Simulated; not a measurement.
# Pt(111) / 4.5 Å / 2 layers Zn(0001) / 4.5 Å / Pt(111): current against voltage

How does Pt(111) / 4.5 Å / 2 layers Zn(0001) / 4.5 Å / Pt(111) conduct as the bias rises, and where does the voltage fall?

Method: plane-wave DFT, PBE, PAW files; density and current solved under bias between two reservoirs (Landauer), atoms on ideal sites; PAW set soft_1.

### 1. The starting structure

The cell holds 24 atoms: 22 Pt and 2 Zn. Cell: a = 2.773 Å, b = 2.773 Å, c = 70.569 Å, α = 90.0°, β = 90.0°, γ = 120.0°. It derives from Pt and Zn. Regions: left lead, 11 atoms (11 Pt); right lead, 11 atoms (11 Pt); film, 2 atoms (2 Zn). Vacuum lies along c.

### 2. With a voltage probe of 50 meV

The density is solved on a 8×8 mesh with one point along the slab's normal, since vacuum closes the cell; the transmission takes a finer 16×16 mesh, because tunnelling weighs small parts of the zone. The current is taken at 300 K, and the energy step of 0.036 eV resolves that Fermi function; the density is filled with the wider smearing of 0.1 eV, which the coarser mesh needs. The outer part of each lead acts as a reservoir. The middle film gets a voltage probe: a level width of 0.05 eV and a Fermi level of its own, at which no net current enters it.

Contents of input.yaml:

```yaml
crystal:
  lattice:
    - [2.7731313745, 0.0, 0.0]
    - [-1.3865656872, 2.4016022183, 0.0]
    - [0.0, 0.0, 70.5689291131]
  atoms:
    - { symbol: Pt, position: [0.0, 0.0, 0.0991937966] }
    - { symbol: Pt, position: [0.3333333333, 0.6666666667, 0.1312794795] }
    - { symbol: Pt, position: [0.6666666667, 0.3333333333, 0.1633651625] }
    - { symbol: Pt, position: [0.0, 0.0, 0.1954508454] }
    - { symbol: Pt, position: [0.3333333333, 0.6666666667, 0.2275365284] }
    - { symbol: Pt, position: [0.6666666667, 0.3333333333, 0.2596222113] }
    - { symbol: Pt, position: [0.0, 0.0, 0.2917078943] }
    - { symbol: Pt, position: [0.3333333333, 0.6666666667, 0.3237935772] }
    - { symbol: Pt, position: [0.6666666667, 0.3333333333, 0.3558792602] }
    - { symbol: Pt, position: [0.0, 0.0, 0.3879649431] }
    - { symbol: Pt, position: [0.3333333333, 0.6666666667, 0.4200506261] }
    - { symbol: Zn, position: [0.6666666667, 0.3333333333, 0.4838180668] }
    - { symbol: Zn, position: [0.3333333333, 0.6666666667, 0.5161819332] }
    - { symbol: Pt, position: [0.0, 0.0, 0.5799493739] }
    - { symbol: Pt, position: [0.3333333333, 0.6666666667, 0.6120350569] }
    - { symbol: Pt, position: [0.6666666667, 0.3333333333, 0.6441207398] }
    - { symbol: Pt, position: [0.0, 0.0, 0.6762064228] }
    - { symbol: Pt, position: [0.3333333333, 0.6666666667, 0.7082921057] }
    - { symbol: Pt, position: [0.6666666667, 0.3333333333, 0.7403777887] }
    - { symbol: Pt, position: [0.0, 0.0, 0.7724634716] }
    - { symbol: Pt, position: [0.3333333333, 0.6666666667, 0.8045491546] }
    - { symbol: Pt, position: [0.6666666667, 0.3333333333, 0.8366348375] }
    - { symbol: Pt, position: [0.0, 0.0, 0.8687205205] }
    - { symbol: Pt, position: [0.3333333333, 0.6666666667, 0.9008062034] }
kpoints:
  mp_grid: { grid: [8, 8, 1] }
hamiltonian:
  xc: pbe
  pseudopotentials: { kind: paw, paw: { folder: soft_1 } }
scf:
  occupations: { method: fermi_dirac, width: 0.1 }
  max_iter: 80
output:
  current_voltage:
    leads: [[4, 5], [17, 18]]
    bias: [0.5]
    kmesh: [16, 16]
    de: 0.036
    electrode_ends: [10, 13]
    voltage_probe: { sites: [11, 12], broadening: 0.05 }
  write_potential: true
  write_density: true
  volumetric_format: npy
```

On the command line:

```bash
> dft run input.yaml --threads 4 --pin off --max-ram 15360MiB --backend cpu --events-out ev --progress --plain --runs-dir out
```

Numbers of over 12 decimals in the logs are rounded to 6 here.

Log:

```text
Engine: dft, aarch64-unknown-linux-gnu
Pseudopotentials: kind: paw
Pseudopotential: Pt, paw, valence charge 18, recommended cutoff 420 eV (normal), soft_1/Pt.paw
Pseudopotential: Zn, paw, valence charge 12, recommended cutoff 420 eV (normal), soft_1/Zn.paw
Functional definition: PBE
  parameter kappa = 0.804
  parameter beta = 0.066725
  exchange = pbe_x(kappa = kappa, mu = beta*pi^2/3)
  correlation = pbe_c(beta = beta)
Crystal: 24 atoms, lattice volume = 469.986 Å³
Basis set: ecut = 420 eV, 9247 PW (Γ)
Bands: 252, of which v1, the nominal top of the filled ones, is band 210 counted from 1 (209 counted from 0)
Symmetry: 6 space group operations
Space group: P3m1 (ITA 156), of the structure as read, at distance tolerance 7.8e-5 Å
k-points: 10 of 64 (time reversal used)
Non-local potential: Pt, projectors of the file, l = 0: 3, l = 1: 2, l = 2: 2, l = 3: 1
Non-local potential: Zn, projectors of the file, l = 0: 2, l = 1: 2, l = 2: 3, l = 3: 1
PAW form: soft (Blöchl's): semilocal exchange-correlation on the pseudo side does not see the compensation charge
PAW one-centre angular grid: Pt, 590 points (default); XC on 64 Gauss nodes
PAW one-centre angular grid: Zn, 590 points (default); XC on 64 Gauss nodes
Initial wavefunctions: pseudopotential atomic-orbital guess
Functional: x = pbe(κ = 0.804, μ = 0.219515), c = pbe(β = 0.066725)
SCF iter   1: F=—  HF=-282186.678581 eV  |F-HF|=—  |Δ(HF+E_count)|=         —  Δρ=7.46e-2  dr2=5.38e1  ethr=3.10e-3  ⟨swp⟩=6.3  Hψ=9997  notcnv=0  defer=33
preconditioner: auto → LDOS  [metal: Δε(μ)=0.030 eV  Ē_g=8.216 eV  σ=0.100 eV  W_gap=0.07  n_scr=138 (ndim 8)  ℏωp=26.8 eV  f_vac=0.203  D(μ)=38.62/eV (n_scr^D=464)  β→1.0]
SCF iter   2: F=—  HF=-282185.763793 eV  |F-HF|=—  |Δ(HF+E_count)|=   9.15e-1  Δρ=6.77e-2  dr2=2.82e1  ethr=3.10e-3  ⟨swp⟩=3.0  Hψ=5702  notcnv=0  defer=175
SCF iter   3: F=—  HF=-282179.145953 eV  |F-HF|=—  |Δ(HF+E_count)|=    6.62e0  Δρ=1.23e-2  dr2=3.56e0  ethr=3.10e-3  ⟨swp⟩=2.0  Hψ=4775  notcnv=0  defer=195
SCF iter   4: F=—  HF=-282178.984181 eV  |F-HF|=—  |Δ(HF+E_count)|=   1.62e-1  Δρ=8.03e-3  dr2=1.62e0  ethr=8.47e-4  ⟨swp⟩=2.5  Hψ=4344  notcnv=0  defer=184
SCF iter   5: F=—  HF=-282178.939871 eV  |F-HF|=—  |Δ(HF+E_count)|=   4.43e-2  Δρ=3.35e-3  dr2=8.96e-2  ethr=3.86e-4  ⟨swp⟩=2.0  Hψ=4292  notcnv=0  defer=184
SCF iter   6: F=—  HF=-282178.927657 eV  |F-HF|=—  |Δ(HF+E_count)|=   1.22e-2  Δρ=7.34e-4  dr2=1.36e-2  ethr=2.13e-5  ⟨swp⟩=2.4  Hψ=3738  notcnv=0  defer=184
SCF iter   7: F=—  HF=-282178.927294 eV  |F-HF|=—  |Δ(HF+E_count)|=   3.63e-4  Δρ=3.92e-4  dr2=5.31e-3  ethr=3.23e-6  ⟨swp⟩=1.7  Hψ=2941  notcnv=0  defer=184
SCF iter   8: F=—  HF=-282178.927218 eV  |F-HF|=—  |Δ(HF+E_count)|=   7.64e-5  Δρ=1.34e-4  dr2=1.57e-3  ethr=1.26e-6  ⟨swp⟩=2.0  Hψ=3110  notcnv=0  defer=184
SCF iter   9: F=—  HF=-282178.927198 eV  |F-HF|=—  |Δ(HF+E_count)|=   2.00e-5  Δρ=6.44e-5  dr2=6.25e-5  ethr=3.73e-7  ⟨swp⟩=1.3  Hψ=2526  notcnv=0  defer=184
SCF iter  10: F=—  HF=-282178.927739 eV  |F-HF|=—  |Δ(HF+E_count)|=   5.41e-4  Δρ=3.01e-5  dr2=1.40e-5  ethr=1.49e-8  ⟨swp⟩=2.0  Hψ=3550  notcnv=0  defer=184
SCF iter  11: F=—  HF=-282178.927738 eV  |F-HF|=—  |Δ(HF+E_count)|=   4.56e-7  Δρ=1.07e-5  dr2=2.49e-6  ethr=3.34e-9  ⟨swp⟩=2.2  Hψ=3201  notcnv=0  defer=184
SCF iter  12: F=—  HF=-282178.927738 eV  |F-HF|=—  |Δ(HF+E_count)|=   1.38e-7  Δρ=5.67e-6  dr2=6.41e-7  ethr=5.92e-10  ⟨swp⟩=1.9  Hψ=3041  notcnv=0  defer=184
SCF iter  13: F=—  HF=-282178.927738 eV  |F-HF|=—  |Δ(HF+E_count)|=   8.96e-9  Δρ=3.09e-6  dr2=1.48e-7  ethr=1.53e-10  ⟨swp⟩=2.0  Hψ=3396  notcnv=0  defer=184
SCF iter  14: F=-282178.927738 eV  HF=-282178.927738 eV  |F-HF|=1.44e-8  |Δ(HF+E_count)|=   2.21e-8  Δρ=1.03e-6  dr2=1.55e-8  ethr=2.38e-11  ⟨swp⟩=12.4  Hψ=9789  notcnv=0
SCF 1 converged in 14 iterations: F = -282178.927738 eV  dr2 = 1.55e-8
  greatest PAW one-centre occupation: 1.000 electrons in one spin orbital (limit 2), on the Pt atom at site 15 (counted from 0), in its partial waves of l = 0
bias +0 V, iteration  1: dr2 1.48e-1 eV, mean Fermi level 15.9264 eV
bias +0 V, iteration  2: dr2 4.26e-3 eV, mean Fermi level 15.9257 eV
bias +0 V, iteration  3: dr2 2.55e-3 eV, mean Fermi level 15.9275 eV
bias +0 V, iteration  4: dr2 3.10e-4 eV, mean Fermi level 15.9269 eV
bias +0 V, iteration  5: dr2 1.18e-4 eV, mean Fermi level 15.9276 eV
bias +0 V, iteration  6: dr2 1.23e-5 eV, mean Fermi level 15.9273 eV
bias +0 V, iteration  7: dr2 5.20e-6 eV, mean Fermi level 15.9275 eV
bias +0 V, iteration  8: dr2 9.78e-7 eV, mean Fermi level 15.9274 eV
bias +0 V, iteration  9: dr2 2.04e-7 eV, mean Fermi level 15.9274 eV
bias +0 V, iteration 10: dr2 1.07e-7 eV, mean Fermi level 15.9273 eV
bias +0 V, iteration 11: dr2 1.04e-8 eV, mean Fermi level 15.9274 eV
transmission: 150 of 1500 steps passed
transmission: 300 of 1500 steps passed
[...]
transmission: 1500 of 1500 steps passed
bias +0.5 V, iteration  1: dr2 2.57e3 eV, mean Fermi level 15.9499 eV
bias +0.5 V, iteration  2: dr2 1.06e3 eV, mean Fermi level 15.9353 eV
bias +0.5 V, iteration  3: dr2 1.57e1 eV, mean Fermi level 15.9251 eV
bias +0.5 V, iteration  4: dr2 1.98e0 eV, mean Fermi level 15.9277 eV
bias +0.5 V, iteration  5: dr2 3.75e-3 eV, mean Fermi level 15.9271 eV
bias +0.5 V, iteration  6: dr2 1.46e-4 eV, mean Fermi level 15.9274 eV
bias +0.5 V, iteration  7: dr2 4.61e-5 eV, mean Fermi level 15.9272 eV
bias +0.5 V, iteration  8: dr2 1.17e-5 eV, mean Fermi level 15.9272 eV
bias +0.5 V, iteration  9: dr2 3.56e-6 eV, mean Fermi level 15.9272 eV
bias +0.5 V, iteration 10: dr2 1.20e-6 eV, mean Fermi level 15.9272 eV
bias +0.5 V, iteration 11: dr2 8.14e-8 eV, mean Fermi level 15.9272 eV
transmission: 150 of 1500 steps passed
transmission: 300 of 1500 steps passed
[...]
transmission: 1500 of 1500 steps passed
bias +0.5 V, iteration  1: dr2 8.05e-2 eV, mean Fermi level 15.9258 eV
bias +0.5 V, iteration  2: dr2 2.36e-2 eV, mean Fermi level 15.9260 eV
bias +0.5 V, iteration  3: dr2 1.57e-3 eV, mean Fermi level 15.9245 eV
bias +0.5 V, iteration  4: dr2 1.29e-5 eV, mean Fermi level 15.9249 eV
bias +0.5 V, iteration  5: dr2 1.73e-6 eV, mean Fermi level 15.9248 eV
bias +0.5 V, iteration  6: dr2 1.38e-6 eV, mean Fermi level 15.9250 eV
bias +0.5 V, iteration  7: dr2 9.82e-8 eV, mean Fermi level 15.9249 eV
transmission: 150 of 1500 steps passed
transmission: 300 of 1500 steps passed
[...]
transmission: 1500 of 1500 steps passed
bias +0.5 V, iteration  1: dr2 4.35e-3 eV, mean Fermi level 15.9253 eV
bias +0.5 V, iteration  2: dr2 1.08e-3 eV, mean Fermi level 15.9251 eV
bias +0.5 V, iteration  3: dr2 6.16e-5 eV, mean Fermi level 15.9255 eV
bias +0.5 V, iteration  4: dr2 1.13e-6 eV, mean Fermi level 15.9254 eV
bias +0.5 V, iteration  5: dr2 8.80e-8 eV, mean Fermi level 15.9254 eV
transmission: 150 of 1500 steps passed
transmission: 300 of 1500 steps passed
[...]
transmission: 1500 of 1500 steps passed
WARN: The output density's exchange-correlation potential varies sharply where the density is thin. Do not read a vacuum level from v_tot or v_xc, or from such a field of the output density. On a cell that repeats whose density bears no net charge and no dipole along the vacuum's axis use v_es (v_loc + v_h of the components); under efield.dipole_correction with no amplitude use v_es + v_field, which holds any externa [...]
SCF converged after 14 iterations
Free energy (F): -282178.927738 eV
Harris-Foulkes:  -282178.927738 eV  (|F-HF|=1.44e-8)
Internal energy: -282177.573055 eV  (E = F + TS)
E sigma→0 (E₀):  -282178.250397 eV
Entropy (-TS):   -1.354683 eV (-56.445 meV/atom)
Fermi energy:    15.922633 eV
--- Per-component energies (eV) ---
  E_band       = -5510.059361
  E_kinetic    = 13424.070268
  E_local      = -596544.870036  (includes V_loc(G=0)·N_el)
  E_nonlocal   = 6119.999612
  E_hartree    = 292690.510347
  E_xc         = -5266.130693
  E_vxc        = -6069.733019  (∫ρ·V_xc dr)
  E_paw        = -212437.291334  (= ΣΔE_a)
  E_vpaw       = -7820.543964  (= ΣTr[D̂ρ^β])
  E_aug_tail   = 0.024214  (compensation charges beyond the density's cutoff)
  E_ewald      = 219836.114567
  E_smearing   = -1.354683  (= −TS)
  E_closure    = 0.000000  (closes the sum)
  Σ components = -282178.927738   (vs F -282178.927738, Δ=0.00e0)
--- Band table (eV; the first three rows and the last of 10) ---
  k-point 0: bands = [... 206 lower, 14.7004, 14.7004, 14.7004, 14.8182, 15.0105, 15.0105, 15.0105, 15.0105, ... 38 higher]
  k-point 1: bands = [... 206 lower, 14.5784, 14.5924, 14.7641, 14.7641, 14.8743, 14.9141, 15.0462, 15.0463, ... 38 higher]
  k-point 2: bands = [... 206 lower, 14.9460, 14.9600, 14.9707, 14.9707, 15.1331, 15.1332, 15.4159, 15.4159, ... 38 higher]
  k-point 9: bands = [... 206 lower, 15.9587, 15.9587, 15.9764, 15.9765, 18.7089, 18.8268, 19.0785, 19.8447, ... 38 higher]
--- Current–voltage curve ---
  leads      : [4, 5] from 7.00 to 29.64 and [17, 18] from 40.93 to 63.57 Å, reservoirs outside 21.41 and 49.16
  electrodes : end at 29.64 and 40.93 Å
  density    : 268 bands, filled at a thermal energy of 1.000e-1 eV; current at 300 K
  bias (V)   current (A)   every other point   every other energy   edges, levels   drop (V)   electrons moved   misfit (meV)   iterations
        +0      0.0000e0            0.0000e0             0.0000e0        0.0000e0     +0.000            0.00e0           28.0   11
      +0.5     3.2027e-6           3.3958e-6            3.2040e-6       3.9779e-9     +0.489           3.91e-3           28.4   23
  At 0 V the conductance is 6.8522e-6 S, 1.0289e14 S/m².
```

The job ended after 11 min (4 threads of Arm Neoverse V1, shared host; peak memory 3.2 GiB).

In the SCF lines HF is the Harris–Foulkes energy and dr2 the Hartree energy of the density residual, in eV; the loop may stop once dr2 is under the threshold and the program's other checks hold. Hψ counts applications of the Hamiltonian.

Numbers from this step:

```
free energy                               : -282178.9277 eV
energy at zero smearing                   : -282178.2504 eV
Fermi energy                              : 15.92 eV
conductance at 0 V                        : 1.03e14 S/m²
conductance at 0 V per cell               : 0.08844 G₀
current at 0.5 V                          : 3.20e-6 A
voltage drop at 0.5 V                     : 0.4892 V
cell area                                 : 6.660 Å²
I/V at the lowest positive bias, per cell : 0.08267 G₀
```

Cell area 6.660 Å². Table of current through one cell, I by bias:

```
bias (V)  current through one cell, I (μA)
   0.000                                 0
   0.500                              3.20
```

Curves for up to five of the biases; the window between the two Fermi levels is ±V/2. Table of transmission per spin, zone mean by energy, zero at the mean Fermi level; read off at these points:

```csv
energy (eV),0 V,0.5 V
-0.540,-,0.0304
-0.504,-,0.0333
-0.468,-,0.0375
-0.432,-,0.0428
-0.396,-,0.0482
-0.360,-,0.0515
-0.324,-,0.0569
-0.288,0.0648,0.0617
-0.252,0.0675,0.0614
-0.216,0.0697,0.0660
-0.180,0.0718,0.0672
-0.144,0.0719,0.0674
-0.108,0.0727,0.0674
-0.072,0.0734,0.0671
-0.036,0.0692,0.0662
0.000,0.0581,0.0649
0.036,0.0572,0.0634
0.072,0.0584,0.0617
0.108,0.0601,0.0630
0.144,0.0617,0.0641
0.180,0.0623,0.0653
0.216,0.0616,0.0634
0.252,0.0602,0.0618
0.288,0.0586,0.0600
0.324,-,0.0583
0.360,-,0.0566
0.396,-,0.0552
0.432,-,0.0537
0.468,-,0.0522
0.504,-,0.0509
0.540,-,0.0503
```

The open channels of the leads at 0 V, zone mean by energy, zero at the Fermi level:

```csv
energy (eV),channels left,channels right
-0.288,1.91,1.91
-0.252,1.91,1.91
-0.216,1.81,1.81
-0.180,2,2
-0.144,2.05,2.05
-0.108,1.98,1.98
-0.072,2,2
-0.036,1.98,1.98
0.000,1.84,1.84
0.036,1.82,1.82
0.072,1.62,1.62
0.108,1.35,1.35
0.144,1.30,1.30
0.180,1.23,1.23
0.216,1.16,1.16
0.252,1.09,1.09
0.288,1.07,1.07
```

Hartree potential energy less that at 0 V, planar mean, 0.5 V against z:

```
z (Å)  Hartree potential energy less that at 0 V, planar mean, 0.5 V (eV)
    0                                                            -0.00469
    2                                                              0.0876
    4                                                               0.180
    6                                                               0.246
    8                                                               0.247
   10                                                               0.247
   12                                                               0.247
   14                                                               0.247
   16                                                               0.247
   18                                                               0.245
   20                                                               0.242
   22                                                               0.240
   24                                                               0.240
   26                                                               0.241
   28                                                               0.240
   30                                                               0.241
   32                                                               0.114
   34                                                              0.0353
   36                                                              0.0303
   38                                                             -0.0513
   40                                                              -0.229
   42                                                              -0.238
   44                                                              -0.244
   46                                                              -0.245
   48                                                              -0.249
   50                                                              -0.250
   52                                                              -0.250
   54                                                              -0.248
   56                                                              -0.248
   58                                                              -0.250
   60                                                              -0.250
   62                                                              -0.251
   64                                                              -0.252
   66                                                              -0.212
   68                                                              -0.123
   70                                                             -0.0309
```

The biased cycles converged, and the potential of a lead differs from one period to the next by at most 28 meV, within some hundredths of an eV as wanted.

By hand: at 0.5 V the transmission averages 0.0652 per spin between −V/2 and V/2, so I ≈ G0 T V = 7.748×10⁻⁵ S × 0.0652 × 0.5 V = 2.5e-6 A, against 3.2e-6 A from the program's sum. The listed transmission is the coherent part alone; the rest of the current passes by way of the voltage probe.

(Continued in part 2 of 2.)

[Logs are printed without paths, hosts, clocks, repeated set-up lines and the standing remarks that a program may print on its own settings, such as how far it seeks lower states.]

[Hosts, paths, dates, database ids (printed as entryN), source tags and the programs' standing remarks are cut or masked in the printed files.]
